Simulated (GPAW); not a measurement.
# Calculated records

Some values are withheld and marked by numbers in brackets.

```json
{"subject": "Screening of a field by Cl/Au(100)", "lattice_ang": [[2.885, 0.0, 0.0], [0.0, 2.885, 0.0], [0.0, 0.0, 23.5634]], "atoms": [["Au", 0.5, 0.5, 0.3395], ["Au", 0.0, 0.0, 0.4261], ["Au", 0.5, 0.5, 0.518], ["Au", 1.0, 0.0, 0.6089], ["Cl", 0.5, 0.5, 0.6986]], "method": "GPAW, PAW setups; slab in vacuum (and 2 further levels or steps)", "program": "GPAW 26.7.0", "settings_of_one_run": "mode pw, cutoff 400 eV, PBE, k mesh (11, 11), fermi-dirac smearing, smearing width 0.1 eV, nbands 160, dipole on, probe 5.8 Å", "cost": "9 runs, 52 min in all on 1 thread of Arm Neoverse V1, shared host (the runs of this entry)", "notes": "The in-plane lattice was kept as typed, which isn’t the functional’s own and leaves some strain; spin-orbit coupling and temperature are left out.", "results": {"work_function_upper_and_lower_face": "6.574 and 5.056 eV", "dipole_along_the_normal": "-0.0700 e Å", "induced_dipole_per_field": "[1]", "out_of_plane_polarisability_per_area_alpha_eps_0_a": "10.8 Å"}}
```

Q: Give the missing entries.

[1] induced dipole per field (Cl/Au(100)): 0.498 e Å per V/Å. The field induces 0.498 e Å per V/Å, a polarisable thickness α/(ε0 A) of 10.8 Å beside 8.46 Å between the outermost nuclei. A perfect conductor would give the distance between its two image planes; a dielectric of thickness t gives t(1 - 1/ε).

[Logs are printed without paths, hosts, clocks, repeated set-up lines and the standing remarks that a program may print on its own settings, such as how far it seeks lower states.]

[Hosts, paths, dates, database ids (printed as entryN), source tags and the programs' standing remarks are cut or masked in the printed files.]
